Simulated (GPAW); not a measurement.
## A Pb chain with one Mn atom in line: transmission at several levels

Wanted: the zero-bias transmission of a Pb chain with one Mn atom in line on a ladder of levels, with run times.

Method: GPAW LCAO, PAW setups; Landauer transmission from Green's functions with principal layers (ASE), zero bias, in GPAW 26.7.0.

### 1. Set-up

The cell holds 11 atoms: 10 Pb and 1 Mn. Its edges and angles: a = 9.000 Å, b = 9.000 Å, c = 31.360 Å, α = 90.0°, β = 90.0°, γ = 90.0°. Regions: left lead, 5 atoms (5 Pb); channel, 1 atom (1 Mn); right lead, 5 atoms (5 Pb). Vacuum lies along a and b. The structure is stacked along c, and the current runs across the ab planes.

### 2. GPAW, dzp

The script solves lead and junction separately, takes H and S in the orbital basis, and joins semi-infinite leads through their self-energies; the dzp basis is the working standard.

run.py reads:

```python
import json
import numpy as np
from ase import Atoms
from ase.transport.calculators import TransportCalculator
from gpaw import GPAW, FermiDirac
from gpaw.lcao.tools import get_lcao_hamiltonian
from scipy.linalg import eigh

# The junction with lead layers at both ends, along the third cell vector
device = Atoms(
    ['Pb', 'Pb', 'Pb', 'Pb', 'Pb', 'Mn', 'Pb', 'Pb', 'Pb', 'Pb', 'Pb'],
    positions=[
        [4.50000, 4.50000, 1.45000],
        [4.50000, 4.50000, 4.35000],
        [4.50000, 4.50000, 7.25000],
        [4.50000, 4.50000, 10.15000],
        [4.50000, 4.50000, 13.05000],
        [4.50000, 4.50000, 15.67980],
        [4.50000, 4.50000, 18.30960],
        [4.50000, 4.50000, 21.20960],
        [4.50000, 4.50000, 24.10960],
        [4.50000, 4.50000, 27.00960],
        [4.50000, 4.50000, 29.90960]],
    cell=[[9.0, 0.0, 0.0], [0.0, 9.0, 0.0], [0.0, 0.0, 31.3596]],
    pbc=True,
    magmoms=[0.0, 0.0, 0.0, 0.0, 0.0, 4.0, 0.0, 0.0, 0.0, 0.0, 0.0])

# One principal layer of the lead: the first 3 atoms of the device
lead = Atoms(
    ['Pb', 'Pb', 'Pb'],
    positions=[
        [4.50000, 4.50000, 1.45000],
        [4.50000, 4.50000, 4.35000],
        [4.50000, 4.50000, 7.25000]],
    cell=[[9.0, 0.0, 0.0], [0.0, 9.0, 0.0], [0.0, 0.0, 8.7]],
    pbc=True,
    magmoms=[0.0, 0.0, 0.0])

settings = dict(mode='lcao', basis='dzp', xc='PBE', h=0.18,
                occupations=FermiDirac(0.1), maxiter=250,
                mixer=dict(beta=0.05, nmaxold=8, weight=100.0),
                convergence=dict(density=0.0001))
energies = np.arange(-3, 3 + 1e-9, 0.075)
eta = 0.0001
n1, n2 = 1, 1
# k and -k transmit alike, so half of the mesh across the current serves
mesh = [(i, j) for i in range(n1) for j in range(n2) if (i, j) <= (-i % n1, -j % n2)]
weights = np.array([1 if (i, j) == (-i % n1, -j % n2) else 2 for i, j in mesh]) / (n1 * n2)


def ground_state(atoms, size, txt):
    atoms.calc = GPAW(kpts={'size': size, 'gamma': True}, symmetry={'tolerance': 1e-3}, txt=txt, **settings)
    atoms.get_potential_energy()
    return atoms.calc.get_fermi_level()


def blocks(atoms, fermi, points, nz, cells):
    """H - E_F S and S between cell 0 and the cells above it, at each point across the current."""
    kz = np.arange(nz) / nz
    calc = atoms.calc.fixed_density(kpts=[(*k, z) for k in points for z in kz], symmetry='off', txt=None)
    H, S = get_lcao_hamiltonian(calc)
    H = (H - fermi * S).reshape(len(H), len(points), nz, *S.shape[1:])
    S = S.reshape(H.shape[1:])
    phases = [np.exp(-2j * np.pi * kz * R) / nz for R in cells]
    return [(np.einsum('skzij,z->ksij', H, p), np.einsum('kzij,z->kij', S, p)) for p in phases]


def pair(a, b):
    return np.block([[a, b], [b.T.conj(), a]])


def count_channels(h, s, cells, nk=240):
    """Half the number of times that the lead's bands cross each energy, unfolded to its shortest repeat."""
    b = len(h) // cells
    bands = []
    for k in (np.arange(nk + 1) + 0.5) / nk:
        hk, sk = h[:b, :b].copy(), s[:b, :b].copy()
        for R in range(1, cells):
            phase, block = np.exp(2j * np.pi * k * R), slice(R * b, (R + 1) * b)
            hk += h[:b, block] * phase + (h[:b, block] * phase).T.conj()
            sk += s[:b, block] * phase + (s[:b, block] * phase).T.conj()
        w, u = eigh(sk)
        x = u[:, w > 1e-5] / w[w > 1e-5]**0.5  # drop near-dependent combinations
        bands.append(np.r_[eigh(x.T.conj() @ hk @ x, eigvals_only=True), [1e9] * (w <= 1e-5).sum()])
    below = np.array(bands)[:, :, None] < energies
    return (below[1:] != below[:-1]).sum((0, 1)) / 2


fermi_lead = ground_state(lead, (1, 1, 13), 'lead.txt')
fermi_device = ground_state(device, (1, 1, 3), 'device.txt')
T, channels, eigen, tail, misfit, shifts = [], [], [], 0.0, 0.0, []
for first in range(0, len(mesh), 459):
    points = [(i / n1, j / n2) for i, j in mesh[first:first + 459]]
    (H0k, S0k), (H1k, S1k), (H2k, _) = blocks(lead, fermi_lead, points, 5, range(3))
    [(Hk, Sk)] = blocks(device, fermi_device, points, 2, [0])
    tail = max(tail, abs(H2k).max())
    for H0, S0, H1, S1, H, S in zip(H0k, S0k, H1k, S1k, Hk, Sk):
        n = len(S0)
        # Shift the lead onto the potential of the device's first layer
        shift = ((H[:, 0, 0] - H0[:, 0, 0]) / S0[0, 0]).real.mean()
        shifts.append(shift)
        misfit = max(misfit, abs(H[:, :n, :n] - H0 - shift * S0).max())
        Tk, Ck, Ek = [], [], []
        for s in range(len(H)):
            t = s % len(H0)  # a lead without moments serves both spins
            h1, s1 = pair(H0[t] + shift * S0, H1[t] + shift * S1), pair(S0, S1)
            leads = dict(h1=h1, s1=s1, energies=energies, eta=eta, eta1=eta, eta2=eta)
            calc = TransportCalculator(h=H[s], s=S, eigenchannels=3, **leads)
            Tk.append(calc.get_transmission())
            Ek.append(np.sort(calc.eigenchannels_ne, axis=0)[::-1])
            Ck.append(count_channels(h1, s1, 6))
        T.append(Tk)
        channels.append(Ck)
        eigen.append(Ek)
T, channels = np.array(T), np.array(channels)
mean, open_channels = np.einsum('kse,k->se', T, weights), np.einsum('kse,k->se', channels, weights)

print(f'basis functions: device {len(S)}, principal layer {n}')
print(f'Fermi level: lead {fermi_lead:.4f} eV, device {fermi_device:.4f} eV; lead shifted by {np.mean(shifts):.4f} eV')
print(f'largest coupling past the next layer {tail:.2e} eV, largest misfit of the first layer {misfit:.3f} eV')
print('  E-E_F (eV)   ' + 'T up        T down      channels up  channels down')
for e, t, c in zip(energies, mean.T, open_channels.T):
    print(f'{e:10.3f}  ', *[f'{x:11.4e}' for x in t], *[f'{x:9.4f}' for x in c])

kT = 8.617333e-5 * 200
fine = np.linspace(energies[0], energies[-1], 4001)
both = np.exp(np.interp(fine, energies, np.log(np.maximum(mean.sum(0) * 2 / len(mean), 1e-30))))
fermi = lambda mu: 1 / (1 + np.exp(np.clip((fine - mu) / kT, -200, 200)))
slope = fermi(0) * (1 - fermi(0)) / kT
G = np.trapezoid(both * slope, fine) / 2
seebeck = -np.trapezoid(both * slope * fine, fine) / (2 * G * 200) * 1e6
print(f'conductance at 200 K: {G:.5g} G0 a cell; thermopower {seebeck:.4g} uV/K')
bias = [0.1, 0.2, 0.5, 1.0, 1.5, 2.0]
current = [38.74 * np.trapezoid(both * (fermi(V / 2) - fermi(-V / 2)), fine) for V in bias]
for V, I in zip(bias, current):
    print(f'current from the zero-bias T(E) at {V} V: {I:.5g} uA')
zero = abs(energies).argmin()
json.dump(dict(energies=energies.tolist(), T=mean.tolist(), channels=open_channels.tolist(), G=G, seebeck=seebeck,
               bias=bias, current=current, tail=tail, misfit=misfit, shift=np.mean(shifts), n_device=len(S), n_lead=n,
               fermi=[fermi_lead, fermi_device], energy=device.get_potential_energy(),
               moments=device.get_magnetic_moments().tolist(), mesh=mesh, weights=weights.tolist(),
               T_k=T[:, :, zero].tolist(), eigen=np.array(eigen[0]).tolist()), open('result.json', 'w'))
```

Run with:

```
$ OMP_NUM_THREADS=1 OPENBLAS_NUM_THREADS=1 python run.py
```

The program printed:

```text
basis functions: device 259, principal layer 69
Fermi level: lead -2.5492 eV, device -2.5282 eV; lead shifted by 0.0055 eV
largest coupling past the next layer 2.76e-08 eV, largest misfit of the first layer 0.087 eV
  E-E_F (eV)   T up        T down      [channel counts left out]
    -3.000    2.8430e-07  6.4840e-12
    -2.925    9.8491e-10  1.4165e-11
    -2.850    4.3920e-10  3.4479e-11
    -2.775    3.6071e-10  9.7262e-11
    -2.700    4.0554e-10  3.4026e-10
    -2.625    5.8255e-10  1.6914e-09
    -2.550    1.0885e-09  1.7085e-08
    -2.475    3.1293e-09  2.6527e-06
    -2.400    1.5710e-02  8.1499e-01
    -2.325    5.5304e-01  9.9178e-01
    -2.250    8.9979e-01  9.9269e-01
    -2.175    9.6113e-01  9.6629e-01
    -2.100    9.7345e-01  9.3426e-01
    -2.025    9.7506e-01  9.0225e-01
    -1.950    9.7316e-01  8.7203e-01
    -1.875    9.6981e-01  8.4411e-01
[...]
2.475    1.8066e+00  1.8038e+00
     2.550    1.6485e+00  1.6025e+00
     2.625    1.4591e+00  1.3923e+00
     2.700    1.2532e+00  1.1771e+00
     2.775    1.0562e+00  9.4836e-01
     2.850    8.9246e-01  6.7395e-01
     2.925    8.6358e-01  6.0436e-01
     3.000    8.6554e-01  6.0974e-01
conductance at 200 K: 1.3553 G0 a cell; thermopower -5.306 uV/K
current from the zero-bias T(E) at 0.1 V: 10.536 uA
current from the zero-bias T(E) at 0.2 V: 21.261 uA
current from the zero-bias T(E) at 0.5 V: 56.057 uA
current from the zero-bias T(E) at 1.0 V: 125.5 uA
current from the zero-bias T(E) at 1.5 V: 197.11 uA
current from the zero-bias T(E) at 2.0 V: 252.94 uA
```

Run time: 3.4 min. Hardware: 1 thread of Intel Xeon Platinum 8488C (Sapphire Rapids), shared host; peak memory 1.9 GiB.

This step gave:

- conductance: 1.355 G₀
- thermopower: -5.306 μV/K
- largest coupling past the next principal layer: 2.76e-8 eV
- largest misfit of the first principal layer: 0.08716 eV
- shift that aligns the lead: 0.005500 eV
- basis functions of the junction: 259
- basis functions of a principal layer: 69
- transmission at the Fermi level, spin up: 1.629
- transmission at the Fermi level, spin down: 1.064

Each spin. The transmission, zone mean by energy, zero at the Fermi level:

| energy (eV) | T, spin up | T, spin down |
| --- | --- | --- |
| -3.0000 | 2.8e-7 | 6.5e-12 |
| -2.7750 | 3.6e-10 | 9.7e-11 |
| -2.4750 | 3.1e-9 | 2.7e-6 |
| -2.2500 | 0.900 | 0.993 |
| -2.0250 | 0.975 | 0.902 |
| -1.7250 | 0.962 | 0.795 |
| -1.5000 | 0.950 | 0.737 |
| -1.2750 | 0.940 | 0.692 |
| -0.9750 | 0.929 | 0.648 |
| -0.7500 | 0.922 | 0.624 |
| -0.6750 | 1.04 | 2.59 |
| -0.5250 | 1.16 | 2.27 |
| -0.2250 | 1.25 | 1.35 |
| 0.0000 | 1.63 | 1.06 |
| 0.2250 | 2.45 | 1.21 |
| 0.5250 | 2.66 | 1.60 |
| 0.7500 | 2.54 | 1.76 |
| 0.9750 | 2.61 | 1.65 |
| 1.2750 | 2.80 | 2.23 |
| 1.4250 | 2.81 | 2.45 |
| 1.5000 | 2.80 | 2.50 |
| 1.5750 | 2.78 | 2.52 |
| 1.7250 | 2.68 | 2.50 |
| 2.0250 | 2.34 | 2.43 |
| 2.2500 | 2.11 | 2.25 |
| 2.4750 | 1.81 | 1.80 |
| 2.7750 | 1.06 | 0.948 |
| 3.0000 | 0.866 | 0.610 |

Not self-consistent under bias; the bias window is split evenly. Table of current through one cell, from the zero-bias transmission by bias:

| bias (V) | current through one cell, from the zero-bias transmission (μA) |
| --- | --- |
| 0.100 | 10.5 |
| 0.200 | 21.3 |
| 0.500 | 56.1 |
| 1.000 | 125 |
| 1.500 | 197 |
| 2.000 | 253 |

Table of transmission of the three most open eigenchannels by energy, zero at the Fermi level:

| energy (eV) | channel 1 up | channel 2 up | channel 3 up | channel 1 down | channel 2 down | channel 3 down |
| --- | --- | --- | --- | --- | --- | --- |
| -3.00 | 2.8e-7 | 0 | 0 | 6.4e-12 | 0 | 0 |
| -2.77 | 3.6e-10 | 0 | 0 | 9.7e-11 | 0 | 0 |
| -2.55 | 1.1e-9 | 0 | 0 | 1.7e-8 | 0 | 0 |
| -2.25 | 0.900 | 0 | 0 | 0.993 | 0 | 0 |
| -2.02 | 0.975 | 0 | 0 | 0.902 | 0 | 0 |
| -1.80 | 0.966 | 0 | 0 | 0.819 | 0 | 0 |
| -1.57 | 0.954 | 0 | 0 | 0.755 | 0 | 0 |
| -1.35 | 0.943 | 0 | 0 | 0.706 | 0 | 0 |
| -1.05 | 0.932 | 0 | 0 | 0.658 | 0 | 0 |
| -0.82 | 0.924 | 0 | 0 | 0.631 | 1.9e-12 | 1.9e-12 |
| -0.60 | 0.917 | 0.0913 | 0.0913 | 0.827 | 0.827 | 0.611 |
| -0.38 | 0.909 | 0.147 | 0.147 | 0.689 | 0.689 | 0.596 |
| -0.15 | 0.901 | 0.208 | 0.208 | 0.585 | 0.296 | 0.296 |
| 0.00 | 0.895 | 0.367 | 0.367 | 0.580 | 0.242 | 0.242 |
| 0.15 | 0.889 | 0.655 | 0.655 | 0.577 | 0.276 | 0.276 |
| 0.38 | 0.898 | 0.898 | 0.881 | 0.578 | 0.420 | 0.420 |
| 0.60 | 0.874 | 0.869 | 0.869 | 0.593 | 0.532 | 0.532 |
| 0.82 | 0.867 | 0.836 | 0.836 | 0.759 | 0.575 | 0.575 |
| 1.05 | 0.901 | 0.901 | 0.863 | 0.673 | 0.673 | 0.456 |
| 1.35 | 0.976 | 0.976 | 0.858 | 0.925 | 0.925 | 0.510 |
| 1.57 | 0.962 | 0.962 | 0.856 | 0.999 | 0.999 | 0.523 |
| 1.80 | 0.876 | 0.876 | 0.855 | 0.976 | 0.976 | 0.533 |
| 2.02 | 0.854 | 0.745 | 0.745 | 0.940 | 0.940 | 0.545 |
| 2.25 | 0.855 | 0.629 | 0.629 | 0.847 | 0.847 | 0.558 |
| 2.55 | 0.857 | 0.396 | 0.396 | 0.578 | 0.512 | 0.512 |
| 2.77 | 0.860 | 0.0979 | 0.0979 | 0.594 | 0.177 | 0.177 |
| 3.00 | 0.866 | 9.2e-11 | 9.2e-11 | 0.610 | 9.1e-11 | 9.1e-11 |

Site moment by atom:

| atom | site moment (μB) |
| --- | --- |
| Pb1 | 0.03 |
| Pb2 | -0.03 |
| Pb3 | 0.03 |
| Pb4 | 0.05 |
| Pb5 | -0.16 |
| Mn6 | 3.99 |
| Pb7 | -0.16 |
| Pb8 | 0.05 |
| Pb9 | 0.03 |
| Pb10 | -0.03 |
| Pb11 | 0.03 |

Couplings past the next layer reach 2.8e-8 eV, small enough to drop; the matrix elements of the cell's first layer differ from the bulk lead's by up to 0.087 eV. That layer keeps its own values in the calculation, and only beyond it is the lead taken as perfect. The Fermi levels of lead and junction count from different zeros of potential, one for each periodic cell; with both set to zero, the small remaining shift is what aligns them. Without spin-orbit coupling, which is large for these atoms, channel counts and T are those of the scalar-relativistic bands. By hand: G = 1.355 × 77.48 μS = 105 μS, a resistance of 9.52 kΩ; at 0.1 V a linear junction would pass 10.5 μA, and the integral over the bias window gives 10.5 μA. Mott's formula, S = -(π²/3)(k_B²T/e) d ln T/dE, has the prefactor 4.89 μV/K·eV at 200 K; T = 1.264 at -0.075 eV and 1.488 at 0.075 eV give a slope of 1.09 per eV and S = -5.31 μV/K, beside -5.31 μV/K from the thermal integral, which interpolates the same grid.

### 3. GPAW, szp: basis = "szp(dzp)"

The second zeta is dropped, the polarisation orbitals stay.

run.py: that of step 2 with these lines changed.

```diff
@@ -38,3 +38,3 @@
 
-settings = dict(mode='lcao', basis='dzp', xc='PBE', h=0.18,
+settings = dict(mode='lcao', basis='szp(dzp)', xc='PBE', h=0.18,
                 occupations=FermiDirac(0.1), maxiter=250,
```

The program printed:

```text
basis functions: device 156, principal layer 42
Fermi level: lead -2.7188 eV, device -2.6761 eV; lead shifted by 0.0063 eV
largest coupling past the next layer 2.75e-08 eV, largest misfit of the first layer 0.096 eV
  E-E_F (eV)   T up        T down      [channel counts left out]
    -3.000    5.0875e-09  4.1480e-12
    -2.925    3.7052e-10  8.6177e-12
    -2.850    1.8258e-10  1.9808e-11
    -2.775    1.4236e-10  5.1917e-11
    -2.700    1.3733e-10  1.6314e-10
    -2.625    1.4203e-10  6.7435e-10
    -2.550    1.0722e-10  4.5192e-09
    -2.475    9.6293e-11  9.9863e-08
    -2.400    7.0383e-07  1.2853e-05
    -2.325    9.7732e-01  8.4656e-01
    -2.250    9.8213e-01  9.8814e-01
    -2.175    9.9284e-01  9.9561e-01
    -2.100    9.9820e-01  9.7231e-01
    -2.025    9.9863e-01  9.4100e-01
    -1.950    9.9572e-01  9.0871e-01
    -1.875    9.9079e-01  8.7788e-01
[...]
2.475    1.8073e+00  1.8898e+00
     2.550    1.6560e+00  1.6753e+00
     2.625    1.4725e+00  1.4491e+00
     2.700    1.2684e+00  1.2208e+00
     2.775    1.0685e+00  9.8715e-01
     2.850    9.0035e-01  7.2330e-01
     2.925    8.5369e-01  6.1604e-01
     3.000    8.5610e-01  6.2130e-01
conductance at 200 K: 1.285 G0 a cell; thermopower -6.051 uV/K
current from the zero-bias T(E) at 0.1 V: 9.9935 uA
current from the zero-bias T(E) at 0.2 V: 20.185 uA
current from the zero-bias T(E) at 0.5 V: 53.364 uA
current from the zero-bias T(E) at 1.0 V: 119.5 uA
current from the zero-bias T(E) at 1.5 V: 185.05 uA
current from the zero-bias T(E) at 2.0 V: 240.92 uA
```

Elapsed: 2.8 min, on 1 thread; peak memory 1.9 GiB.

Numbers from this step:

| Quantity | Value |
| --- | --- |
| conductance | 1.285 G₀ |
| thermopower | -6.051 μV/K |
| largest coupling past the next principal layer | 2.75e-8 eV |
| largest misfit of the first principal layer | 0.09551 eV |
| shift that aligns the lead | 0.006350 eV |
| basis functions of the junction | 156 |
| basis functions of a principal layer | 42 |
| transmission at the Fermi level, spin up | 1.607 |
| transmission at the Fermi level, spin down | 0.9449 |

Each spin. Transmission, zone mean against energy, zero at the Fermi level:

| energy (eV) | T, spin up | T, spin down |
| --- | --- | --- |
| -3.00 | 5.1e-9 | 4.1e-12 |
| -2.85 | 1.8e-10 | 2.0e-11 |
| -2.70 | 1.4e-10 | 1.6e-10 |
| -2.55 | 1.1e-10 | 4.5e-9 |
| -2.33 | 0.977 | 0.847 |
| -2.17 | 0.993 | 0.996 |
| -2.02 | 0.999 | 0.941 |
| -1.88 | 0.991 | 0.878 |
| -1.73 | 0.978 | 0.823 |
| -1.57 | 0.965 | 0.778 |
| -1.35 | 0.948 | 0.724 |
| -1.20 | 0.938 | 0.695 |
| -1.05 | 0.930 | 0.670 |
| -0.90 | 0.923 | 0.649 |
| -0.75 | 0.916 | 0.632 |
| -0.60 | 1.08 | 2.09 |
| -0.38 | 1.17 | 1.78 |
| -0.23 | 1.21 | 1.19 |
| -0.07 | 1.40 | 0.969 |
| 0.00 | 1.61 | 0.945 |
| 0.07 | 1.90 | 0.956 |
| 0.23 | 2.52 | 1.06 |
| 0.38 | 2.73 | 1.23 |
| 0.60 | 2.65 | 1.42 |
| 0.75 | 2.56 | 1.48 |
| 0.90 | 2.57 | 1.60 |
| 1.05 | 2.68 | 1.28 |
| 1.20 | 2.78 | 1.74 |
| 1.35 | 2.82 | 2.10 |
| 1.43 | 2.83 | 2.26 |
| 1.57 | 2.81 | 2.47 |
| 1.73 | 2.73 | 2.53 |
| 1.88 | 2.57 | 2.52 |
| 2.02 | 2.37 | 2.48 |
| 2.17 | 2.20 | 2.41 |
| 2.33 | 2.03 | 2.23 |
| 2.55 | 1.66 | 1.68 |
| 2.70 | 1.27 | 1.22 |
| 2.85 | 0.900 | 0.723 |
| 3.00 | 0.856 | 0.621 |

Not self-consistent under bias; the bias window is split evenly. Table of current through one cell, from the zero-bias transmission by bias:

| bias (V) | current through one cell, from the zero-bias transmission (μA) |
| --- | --- |
| 0.100 | 9.99 |
| 0.200 | 20.2 |
| 0.500 | 53.4 |
| 1.000 | 120 |
| 1.500 | 185 |
| 2.000 | 241 |

Transmission of the three most open eigenchannels against energy, zero at the Fermi level:

| energy (eV) | channel 1 up | channel 2 up | channel 3 up | channel 1 down | channel 2 down | channel 3 down |
| --- | --- | --- | --- | --- | --- | --- |
| -2.4750 | 9.6e-11 | 0 | 0 | 1.0e-7 | 0 | 0 |
| -2.2500 | 0.982 | 0 | 0 | 0.988 | 0 | 0 |
| -2.0250 | 0.999 | 0 | 0 | 0.941 | 0 | 0 |
| -1.7250 | 0.978 | 0 | 0 | 0.823 | 0 | 0 |
| -1.5000 | 0.959 | 0 | 0 | 0.758 | 0 | 0 |
| -1.2750 | 0.943 | 0 | 0 | 0.709 | 0 | 0 |
| -0.9750 | 0.926 | 0 | 0 | 0.659 | 0 | 0 |
| -0.7500 | 0.916 | 2.0e-11 | 2.0e-11 | 0.632 | 1.2e-10 | 1.2e-10 |
| -0.5250 | 0.908 | 0.112 | 0.112 | 0.741 | 0.741 | 0.610 |
| -0.2250 | 0.897 | 0.159 | 0.159 | 0.589 | 0.300 | 0.300 |
| 0.0000 | 0.888 | 0.359 | 0.359 | 0.578 | 0.184 | 0.184 |
| 0.2250 | 0.880 | 0.818 | 0.818 | 0.572 | 0.243 | 0.243 |
| 0.5250 | 0.916 | 0.916 | 0.870 | 0.575 | 0.403 | 0.403 |
| 0.7500 | 0.863 | 0.850 | 0.850 | 0.599 | 0.439 | 0.439 |
| 0.9750 | 0.881 | 0.881 | 0.858 | 0.941 | 0.484 | 0.484 |
| 1.2750 | 0.978 | 0.978 | 0.851 | 0.719 | 0.719 | 0.482 |
| 1.5000 | 0.987 | 0.987 | 0.848 | 0.938 | 0.938 | 0.512 |
| 1.7250 | 0.940 | 0.940 | 0.845 | 0.999 | 0.999 | 0.529 |
| 2.0250 | 0.843 | 0.766 | 0.766 | 0.968 | 0.968 | 0.550 |
| 2.2500 | 0.843 | 0.635 | 0.635 | 0.886 | 0.886 | 0.566 |
| 2.4750 | 0.845 | 0.481 | 0.481 | 0.654 | 0.654 | 0.582 |
| 2.7750 | 0.850 | 0.109 | 0.109 | 0.605 | 0.191 | 0.191 |
| 3.0000 | 0.856 | 1.1e-10 | 1.1e-10 | 0.621 | 1.1e-10 | 1.1e-10 |

Site moment by atom:

| atom | site moment (μB) |
| --- | --- |
| Pb1 | 0.03 |
| Pb2 | -0.04 |
| Pb3 | 0.04 |
| Pb4 | 0.05 |
| Pb5 | -0.18 |
| Mn6 | 4.06 |
| Pb7 | -0.18 |
| Pb8 | 0.05 |
| Pb9 | 0.04 |
| Pb10 | -0.04 |
| Pb11 | 0.03 |

The conductance, 1.29 G₀, lies 5.2 % below that of the dzp run.

(Part 1 of 3 ends here.)

[Logs are printed without paths, hosts, clocks, repeated set-up lines and the standing remarks that a program may print on its own settings, such as how far it seeks lower states.]

[Hosts, paths, dates, database ids (printed as entryN), source tags and the programs' standing remarks are cut or masked in the printed files.]
